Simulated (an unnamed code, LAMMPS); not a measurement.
# Which site? N in place of O in amorphous 37HfO2-63TiO2 (mol %) (90 atoms), part 3 of 3

Aim: make N in place of O at several sites of amorphous 37HfO2-63TiO2 (mol %) (90 atoms), relax each, and compare their energies.

unnamed code; Kohn-Sham DFT, RPBE, PAW (set soft_2), plane waves.

The cell: 11 Hf, 19 Ti and 60 O. The quench rate of 200 K/ps is many orders above laboratory rates. The network of bonds at the start is that of the classical potential that made the cell. The Brillouin zone is sampled at Γ only, in a cell whose shortest periodic width is 11 Å. Spin–orbit coupling is left out.

So far. Step 6 (N on a site of O, site O53): The relaxation converged after 8 steps, 0.157 eV below its start, with a largest force component of 0.037 eV/Å.

## 7. N on a site of O, site O54

The site has 3 bonded neighbours (Hf2Ti) at 2.06 Å on average. 

File input.yaml:

```yaml
crystal:
  lattice:
    - [10.61811, 0.0, 0.0]
    - [0.0, 10.61811, 0.0]
    - [0.0, 0.0, 10.61811]
  atoms:
    [... atom lines 1 to 50 left out ...]
    - { symbol: O, position: [0.08228, 0.25966, 0.80619] }
    - { symbol: O, position: [0.40964, 0.58208, 0.66278] }
    - { symbol: O, position: [0.4284, 0.09626, 0.69938] }
    - { symbol: "N", position: [0.37029, 0.84478, 0.69225], spin: 0.6 }
    - { symbol: O, position: [0.42542, 0.88621, 0.92416] }
    - { symbol: O, position: [0.54417, 0.32646, 0.80502] }
    - { symbol: O, position: [0.24407, 0.08991, 0.17445] }
    [... atom lines 58 to 90 left out ...]
magnetization:
  spin_polarized: true
kpoints:
  mp_grid: { grid: [1, 1, 1] }
hamiltonian:
  xc: rpbe
scf:
  occupations: { method: fermi_dirac, width: 0.025 }
  lower_state_search: "off"
output:
  forces: true
  eigenvalues: true
relax:
  f_tol: 0.05
  max_steps: 90
```

Launch:

```
> dft run input.yaml --threads 4 --pin off --max-ram 8192MiB --backend cpu --events-out ev --progress --plain --runs-dir out
```

Numbers of over 12 decimals in the logs are rounded to 6 here.

Log:

```text
[...]
Crystal: 90 atoms, lattice volume = 1197.131 Å³
Basis set: ecut = 420 eV, 23439 PW (Γ), exchange–correlation on 144×144×144 points (8 copies of the dense FFT grid, shifted against one another)
Bands: 528, of which v1, the nominal top of the filled ones, is band 437 counted from 1 (436 counted from 0)
Symmetry: 1 space group operations
[...]
k-points: 1
[...]
Starting moments: Σ|m| = 2.4 μB on 4 of 90 sites
[...]
SCF iter   1: F=—  HF=-254784.617598 eV  |F-HF|=—  |Δ(HF+E_count)|=         —  Δρ=4.82e-2 (↑4.13e-2 ↓4.82e-2)  dr2=2.00e2  dr2_m=1.02e0  M=0.015 μB ∫|m|=0.525 μB  β_m=0.30  ethr=3.10e-3  ⟨swp⟩=5.0  Hψ=3475  notcnv=0  defer=131
[...]
SCF iter   3: F=—  HF=-254742.835100 eV  |F-HF|=—  |Δ(HF+E_count)|=    1.29e1  Δρ=1.87e-2 (↑1.48e-2 ↓1.87e-2)  dr2=1.41e1  dr2_m=3.48e-1  M=0.986 μB ∫|m|=1.037 μB  β_m=0.30  ethr=3.10e-3  ⟨swp⟩=2.5  Hψ=2115  notcnv=0  defer=160
[...]
SCF iter   7: F=—  HF=-254741.324211 eV  |F-HF|=—  |Δ(HF+E_count)|=   2.15e-1  Δρ=2.90e-3 (↑2.90e-3 ↓2.25e-3)  dr2=8.47e-2  dr2_m=5.25e-2  M=1.000 μB ∫|m|=1.062 μB  β_m=0.30  ethr=4.95e-5  ⟨swp⟩=5.0  Hψ=1819  notcnv=0  defer=160
[...]
SCF iter   9: F=—  HF=-254741.473460 eV  |F-HF|=—  |Δ(HF+E_count)|=   1.06e-1  Δρ=6.16e-4 (↑6.16e-4 ↓5.21e-4)  dr2=1.67e-2  dr2_m=7.10e-4  M=1.000 μB ∫|m|=1.122 μB  β_m=0.67  ethr=5.96e-6  ⟨swp⟩=2.5  Hψ=2213  notcnv=0  defer=157
[...]
SCF iter  14: F=—  HF=-254741.488370 eV  |F-HF|=—  |Δ(HF+E_count)|=   4.63e-5  Δρ=3.97e-5 (↑3.85e-5 ↓3.97e-5)  dr2=7.59e-5  dr2_m=8.00e-7  M=1.000 μB ∫|m|=1.138 μB  β_m=0.65  ethr=1.77e-8  ⟨swp⟩=2.0  Hψ=1744  notcnv=0  defer=157
SCF iter  15: F=-254741.488361 eV  HF=-254741.488361 eV  |F-HF|=2.39e-7  |Δ(HF+E_count)|=   9.56e-6  Δρ=1.16e-5 (↑1.16e-5 ↓9.76e-6)  dr2=4.98e-6  dr2_m=4.05e-7  M=1.000 μB ∫|m|=1.138 μB  ethr=7.16e-9  ⟨swp⟩=11.0  Hψ=4833  notcnv=0
SCF 1 converged in 15 iterations: F = -254741.488361 eV  dr2 = 4.98e-6
[...]
relax step   1: F+E_penalty+E_count = -254741.48836087 eV  Δ(F+E_penalty+E_count) = +0.000e0 eV  max|allowed force component| = 8.385e-1 eV/Å  Δτ_max = 0.0000 Å  (15 SCF iters, dr2 threshold 6.25e-5 eV, accepted)
[...]
relax step   2: F+E_penalty+E_count = -254741.57845430 eV  Δ(F+E_penalty+E_count) = -9.009e-2 eV  max|allowed force component| = 1.910e-1 eV/Å  Δτ_max = 0.0544 Å  (8 SCF iters, dr2 threshold 4.39e-5 eV, accepted)
[...]
relax step   3: F+E_penalty+E_count = -254741.59305636 eV  Δ(F+E_penalty+E_count) = -1.460e-2 eV  max|allowed force component| = 1.122e-1 eV/Å  Δτ_max = 0.0125 Å  (9 SCF iters, accepted)
[...]
relax step   4: F+E_penalty+E_count = -254741.59827304 eV  Δ(F+E_penalty+E_count) = -5.217e-3 eV  max|allowed force component| = 9.312e-2 eV/Å  Δτ_max = 0.0084 Å  (8 SCF iters, accepted)
[...]
relax step   5: F+E_penalty+E_count = -254741.60084744 eV  Δ(F+E_penalty+E_count) = -2.574e-3 eV  max|allowed force component| = 1.159e-1 eV/Å  Δτ_max = 0.0209 Å  (8 SCF iters, dr2 threshold 2.99e-6 eV, accepted)
[...]
relax step   6: F+E_penalty+E_count = -254741.60412365 eV  Δ(F+E_penalty+E_count) = -3.276e-3 eV  max|allowed force component| = 4.796e-2 eV/Å  Δτ_max = 0.0108 Å  (6 SCF iters, dr2 threshold 9.25e-6 eV, accepted)
[...]
relax step   7: F+E_penalty+E_count = -254741.60412415 eV  Δ(F+E_penalty+E_count) = -5.021e-7 eV  max|allowed force component| = 4.788e-2 eV/Å  Δτ_max = 0.0000 Å  (4 SCF iters, accepted)
SCF converged after 4 iterations
Magnetization: 1.0000 μB (437.0000 up, 436.0000 down)
Absolute magnetization: 1.1453 μB (∫|ρ↑−ρ↓|, with the PAW one-centre terms)
[...]
Per-site moments (μB) at R_I (Å): [(0.000278381, 0.854305), (-2.8468056481253077e-6, 0.848521), (-0.00313994, 0.861296), (-4.344266603344241e-6, 0.850193), (0.00184625, 0.855794), [...]
Free energy (F): -254741.604124 eV
[...]
Internal energy: -254741.604124 eV  (E = F + TS)
E sigma→0 (E₀):  -254741.604124 eV
Fermi energy:    8.480847 eV
[...]
Σ components = -254741.604124   (vs F -254741.604124, Δ=0.00e0)
--- Forces (eV/Å), atoms counted from 1 ---
  atom   1  Hf     0.00059690    -0.01038679    -0.00580567
  atom   2  Hf     0.01764496    -0.01901400     0.00651330
  atom   3  Hf    -0.00513682     0.00524513    -0.00037389
  atom   4  Hf     0.00342954    -0.00268412     0.01418851
[...]
atom  90  O      0.00199785     0.00543419     0.00593728
  max |Σ_I F_I| component: 6.70e-5 eV/Å
--- Band table (eV) ---
[...]
--- Relaxed structure (7 steps of the walk, 7 accepted, 0 SCFs on fresh bases) ---
  F+E_penalty+E_count = -254741.60412415 eV   max|allowed force component| = 4.788e-2 eV/Å
  atoms:
    - { symbol: Hf, position: [0.512164, 0.853377, 0.356163] }
    - { symbol: Hf, position: [0.084015, 0.969578, 0.208797] }
    - { symbol: Hf, position: [0.377667, 0.694010, 0.828514] }
    - { symbol: Hf, position: [0.420012, 0.178926, 0.517139] }
[...]
- { symbol: O, position: [0.663118, 0.521699, 0.604376] }
```

Wall time 4.8 min (4 threads of Arm Neoverse V2, shared host); peak memory 3.2 GiB; 19 min of CPU time.

The relaxation converged after 7 steps, 0.116 eV below its start, with a largest force component of 0.048 eV/Å.

## 8. N on a site of O, site O68

The site has 2 bonded neighbours (Ti2) at 1.83 Å on average. 

Input and log are left out; they have the form of those shown for this kind of step.

Run time: 5.7 min. Hardware: 4 threads of Arm Neoverse V2, shared host; peak memory 3.2 GiB.

The relaxation converged after 6 steps, 0.184 eV below its start, with a largest force component of 0.044 eV/Å.

The surroundings of the N atom, after relaxation, nearest first, numbered as they follow in the input and with coordinates relative to it.

| atom | x | y | z | distance (Å) | bonds | moment (μB) |
| --- | --- | --- | --- | --- | --- | --- |
| N68 | 0.00 | 0.00 | 0.00 | 0.00 | 2 | 0.54 |
| Ti20 | 0.03 | 1.90 | 0.14 | 1.90 | 4 | -0.01 |
| Ti18 | 0.83 | -1.24 | -1.19 | 1.91 | 4 | -0.01 |
| O37 | -0.37 | -0.76 | -2.56 | 2.69 | 2 | 0.06 |
| O81 | -0.49 | 0.43 | 2.74 | 2.82 | 3 | 0.04 |
| O84 | 1.72 | 2.38 | 0.58 | 2.99 | 2 | 0.02 |
| O32 | 0.52 | -2.91 | -0.65 | 3.03 | 2 | 0.01 |
| O60 | -0.12 | 2.63 | -1.52 | 3.04 | 3 | 0.03 |
| O51 | 2.71 | -1.24 | -1.27 | 3.24 | 3 | 0.01 |
| O38 | -1.24 | 2.81 | 1.23 | 3.31 | 3 | 0.00 |
| O56 | -3.04 | -0.53 | -1.32 | 3.36 | 2 | 0.00 |
| O45 | 2.27 | 1.38 | -2.19 | 3.45 | 2 | 0.00 |
| O33 | -2.65 | -1.79 | 1.34 | 3.47 | 2 | 0.00 |

The column of bonds counts only the pairs O-Ti within 2.68 Å, O-Hf within 2.82 Å, Ti-N within 2.70 Å; other neighbours, such as metal atoms beside each other in a compound, aren't counted, and periodic images can show an atom twice.

The largest move is 0.21 Å, by N68.

## 9. N on a site of O, site O38

The site has 3 bonded neighbours (HfTi2) at 2.04 Å on average. 

Input and log are left out; they have the form of those shown for this kind of step.

Run time: 4.7 min. Hardware: 4 threads of Arm Neoverse V2, shared host; peak memory 3.2 GiB; 19 min of CPU time.

The relaxation converged after 6 steps, 0.157 eV below its start, with a largest force component of 0.043 eV/Å.

## 10. N on a site of O, site O37

The site has 2 bonded neighbours (Ti2) at 1.83 Å on average. 

input.yaml, the sections that differ from step 7:

```yaml
crystal:
  lattice:
    - [10.61811, 0.0, 0.0]
    - [0.0, 10.61811, 0.0]
    - [0.0, 0.0, 10.61811]
  atoms:
    [... atom lines 1 to 33 left out ...]
    - { symbol: O, position: [0.58083, 0.75314, 0.80785] }
    - { symbol: O, position: [0.65604, 0.91577, 0.63387] }
    - { symbol: O, position: [0.47137, 0.92772, 0.1668] }
    - { symbol: "N", position: [0.79595, 0.29944, 0.68703], spin: 0.6 }
    - { symbol: O, position: [0.71434, 0.638, 0.04321] }
    - { symbol: O, position: [0.46903, 0.22278, 0.30825] }
    - { symbol: O, position: [0.60105, 0.47814, 0.34505] }
    [... atom lines 41 to 90 left out ...]
# magnetization, kpoints, hamiltonian, scf, output, relax: as in step 7
```

Log:

```text
[...]
Crystal: 90 atoms, lattice volume = 1197.131 Å³
Basis set: ecut = 420 eV, 23439 PW (Γ), exchange–correlation on 144×144×144 points (8 copies of the dense FFT grid, shifted against one another)
Bands: 528, of which v1, the nominal top of the filled ones, is band 437 counted from 1 (436 counted from 0)
Symmetry: 1 space group operations
[...]
k-points: 1
[...]
Starting moments: Σ|m| = 1.8 μB on 3 of 90 sites
[...]
SCF iter   1: F=—  HF=-254784.917556 eV  |F-HF|=—  |Δ(HF+E_count)|=         —  Δρ=4.69e-2 (↑4.46e-2 ↓4.69e-2)  dr2=2.13e2  dr2_m=5.90e-1  M=0.029 μB ∫|m|=0.416 μB  β_m=0.30  ethr=3.10e-3  ⟨swp⟩=5.0  Hψ=3358  notcnv=0  defer=137
[...]
SCF iter   4: F=—  HF=-254742.346668 eV  |F-HF|=—  |Δ(HF+E_count)|=    5.62e0  Δρ=1.15e-2 (↑9.63e-3 ↓1.15e-2)  dr2=1.16e1  dr2_m=1.76e-1  M=1.000 μB ∫|m|=1.048 μB  β_m=0.30  ethr=3.10e-3  ⟨swp⟩=2.0  Hψ=1748  notcnv=0  defer=170
[...]
SCF iter   9: F=—  HF=-254741.423565 eV  |F-HF|=—  |Δ(HF+E_count)|=   8.75e-2  Δρ=1.66e-3 (↑1.49e-3 ↓1.66e-3)  dr2=2.88e-2  dr2_m=2.25e-2  M=1.000 μB ∫|m|=1.087 μB  β_m=0.30  ethr=7.47e-6  ⟨swp⟩=3.0  Hψ=1812  notcnv=0  defer=152
[...]
SCF iter  11: F=—  HF=-254741.495609 eV  |F-HF|=—  |Δ(HF+E_count)|=   4.67e-2  Δρ=4.68e-4 (↑3.22e-4 ↓4.68e-4)  dr2=9.38e-3  dr2_m=2.88e-4  M=1.000 μB ∫|m|=1.137 μB  β_m=0.60  ethr=2.30e-6  ⟨swp⟩=2.5  Hψ=2058  notcnv=0  defer=152
[...]
SCF iter  17: F=-254741.498502 eV  HF=-254741.498511 eV  |F-HF|=9.42e-6  |Δ(HF+E_count)|=   5.88e-6  Δρ=2.70e-5 (↑1.48e-5 ↓2.70e-5)  dr2=1.43e-5  dr2_m=1.86e-6  M=1.000 μB ∫|m|=1.147 μB  β_m=0.84  ethr=2.05e-9  ⟨swp⟩=2.0  Hψ=3250  notcnv=0
SCF iter  18: F=-254741.498510 eV  HF=-254741.498513 eV  |F-HF|=2.68e-6  |Δ(HF+E_count)|=   1.77e-6  Δρ=1.59e-5 (↑9.32e-6 ↓1.59e-5)  dr2=4.88e-6  dr2_m=6.75e-7  M=1.000 μB ∫|m|=1.147 μB  ethr=1.64e-9  ⟨swp⟩=2.0  Hψ=3202  notcnv=0
SCF 1 converged in 18 iterations: F = -254741.498510 eV  dr2 = 4.88e-6
[...]
relax step   1: F+E_penalty+E_count = -254741.49851050 eV  Δ(F+E_penalty+E_count) = +0.000e0 eV  max|allowed force component| = 1.704e0 eV/Å  Δτ_max = 0.0000 Å  (18 SCF iters, dr2 threshold 6.25e-5 eV, accepted)
[...]
relax step   2: F+E_penalty+E_count = -254741.65896764 eV  Δ(F+E_penalty+E_count) = -1.605e-1 eV  max|allowed force component| = 7.249e-1 eV/Å  Δτ_max = 0.0539 Å  (9 SCF iters, dr2 threshold 1.00e-4 eV, accepted)
[...]
relax step   3: F+E_penalty+E_count = -254741.69834483 eV  Δ(F+E_penalty+E_count) = -3.938e-2 eV  max|allowed force component| = 1.006e-1 eV/Å  Δτ_max = 0.0419 Å  (9 SCF iters, dr2 threshold 3.28e-5 eV, accepted)
[...]
relax step   4: F+E_penalty+E_count = -254741.70470202 eV  Δ(F+E_penalty+E_count) = -6.357e-3 eV  max|allowed force component| = 1.013e-1 eV/Å  Δτ_max = 0.0190 Å  (11 SCF iters, accepted)
[...]
relax step   5: F+E_penalty+E_count = -254741.70844647 eV  Δ(F+E_penalty+E_count) = -3.744e-3 eV  max|allowed force component| = 7.514e-2 eV/Å  Δτ_max = 0.0135 Å  (11 SCF iters, accepted)
[...]
relax step   6: F+E_penalty+E_count = -254741.71396956 eV  Δ(F+E_penalty+E_count) = -5.523e-3 eV  max|allowed force component| = 4.805e-2 eV/Å  Δτ_max = 0.0331 Å  (10 SCF iters, dr2 threshold 3.10e-6 eV, accepted)
[...]
relax step   7: F+E_penalty+E_count = -254741.71396973 eV  Δ(F+E_penalty+E_count) = -1.651e-7 eV  max|allowed force component| = 4.791e-2 eV/Å  Δτ_max = 0.0000 Å  (4 SCF iters, accepted)
SCF converged after 4 iterations
Magnetization: 1.0000 μB (437.0000 up, 436.0000 down)
Absolute magnetization: 1.1669 μB (∫|ρ↑−ρ↓|, with the PAW one-centre terms)
[...]
Per-site moments (μB) at R_I (Å): [(2.2956465588569484e-5, 0.849096), (2.75260686830322e-6, 0.851040), (-2.9764643333717135e-6, 0.857111), (-0.000108389, 0.848385), (2.0751510469360537e-6, 0.856528), [...]
Free energy (F): -254741.713970 eV
[...]
Internal energy: -254741.713970 eV  (E = F + TS)
E sigma→0 (E₀):  -254741.713970 eV
Entropy (-TS):   -0.000000 eV (-0.000 meV/atom)
Fermi energy:    8.789175 eV
[...]
Σ components = -254741.713970   (vs F -254741.713970, Δ=0.00e0)
--- Forces (eV/Å), atoms counted from 1 ---
  atom   1  Hf    -0.01109902    -0.01969156     0.00305219
  atom   2  Hf     0.00622601    -0.01677085    -0.01178078
  atom   3  Hf     0.00491205    -0.00052047    -0.00988962
  atom   4  Hf    -0.00623739     0.00547692    -0.00503040
[...]
atom  90  O     -0.01152616    -0.02495093    -0.00046645
  max |Σ_I F_I| component: 5.66e-5 eV/Å
--- Band table (eV) ---
[...]
--- Relaxed structure (7 steps of the walk, 7 accepted, 0 SCFs on fresh bases) ---
  F+E_penalty+E_count = -254741.71396973 eV   max|allowed force component| = 4.791e-2 eV/Å
  atoms:
    - { symbol: Hf, position: [0.510652, 0.854632, 0.354235] }
    - { symbol: Hf, position: [0.085443, 0.966268, 0.212239] }
    - { symbol: Hf, position: [0.376269, 0.696368, 0.824900] }
    - { symbol: Hf, position: [0.419034, 0.181039, 0.515757] }
[...]
- { symbol: O, position: [0.655818, 0.526756, 0.605551] }
```

Run time: 5.9 min. Hardware: 4 threads; peak memory 3.2 GiB.

The relaxation converged after 7 steps, 0.215 eV below its start, with a largest force component of 0.048 eV/Å.

The surroundings of the N atom, after relaxation, nearest first, numbered as they follow in the input and with coordinates relative to it.

| atom | x | y | z | distance (Å) | bonds | moment (μB) |
| --- | --- | --- | --- | --- | --- | --- |
| N37 | 0.00 | 0.00 | 0.00 | 0.00 | 2 | 0.54 |
| Ti26 | -1.14 | 0.55 | -1.35 | 1.85 | 6 | -0.01 |
| Ti18 | 1.18 | -0.45 | 1.48 | 1.95 | 4 | -0.01 |
| O63 | 0.22 | 0.52 | -2.61 | 2.67 | 2 | 0.05 |
| O43 | 2.41 | -0.51 | -1.20 | 2.74 | 2 | 0.03 |
| O68 | 0.42 | 0.77 | 2.62 | 2.76 | 2 | 0.05 |
| O65 | -1.86 | -1.36 | -1.74 | 2.89 | 3 | 0.00 |
| O90 | -1.55 | 2.33 | -0.83 | 2.92 | 3 | 0.01 |
| O56 | -2.71 | 0.19 | 1.24 | 2.98 | 2 | 0.01 |
| O32 | 0.84 | -2.14 | 1.98 | 3.03 | 2 | 0.00 |

The column of bonds counts only the pairs O-Ti within 2.83 Å, O-Hf within 2.82 Å, Ti-N within 2.70 Å; other neighbours, such as metal atoms beside each other in a compound, aren't counted, and periodic images can show an atom twice.

The largest move is 0.12 Å, by O43.

## 11. The sites compared

All these cells hold the same atoms, so their energies can be compared with no chemical potential.

| site | neighbours | mean distance (Å) | atoms within 6 Å | energy over the best site (eV) | before relaxation (eV) | gain on relaxing (eV) | moment (μB) |
| --- | --- | --- | --- | --- | --- | --- | --- |
| O53 | Hf2Ti2 | 2.26 | 69 | 0.00 | 0.00 | 0.16 | 1.0 |
| O85 | Ti2 | 1.83 | 68 | 0.16 | 0.40 | 0.40 | 1.0 |
| O38 | HfTi2 | 2.04 | 68 | 0.20 | 0.20 | 0.16 | 1.0 |
| O37 | Ti2 | 1.83 | 66 | 0.29 | 0.35 | 0.22 | 1.0 |
| O54 | Hf2Ti | 2.06 | 72 | 0.40 | 0.36 | 0.12 | 1.0 |
| O68 | Ti2 | 1.83 | 69 | 0.45 | 0.47 | 0.18 | 1.0 |

Neighbours are those of the relaxed host within 2.64 Å (O-Ti), 2.98 Å (O-Hf); other pairs aren't counted.

## 12. Outcome

The cheapest site is O53 (4 neighbours, Hf2Ti2); the dearest, O68 (2 neighbours, Ti2), costs 0.45 eV more. By coordination the energies over the best site are 0.16 to 0.45 eV with 2 neighbours, 0.20 to 0.40 eV with 3 neighbours and 0.00 eV with 4 neighbours. Relaxation gains 0.12 to 0.40 eV and leaves the best site the same.

Caveats: Defects are neutral and interact with their images. The reference ran with fixed occupations, but 6 of the 6 defect cells with fermi-dirac smearing of 0.025 eV, spin polarised. In a disordered cell the relaxation can also rearrange atoms far from the site. In the spin-polarised runs the search for a state of lower energy was switched off. Only 6 of the 60 O sites were tried; unless symmetry makes the others alike to these, a cheaper one may exist. A local or semilocal functional tends to spread out the unpaired spin of such defects.

The DFT runs together took 42 min of wall time.

[Logs are printed without paths, hosts, clocks, repeated set-up lines and the standing remarks that a program may print on its own settings, such as how far it seeks lower states.]

[Hosts, paths, dates, database ids (printed as entryN), source tags and the programs' standing remarks are cut or masked in the printed files.]
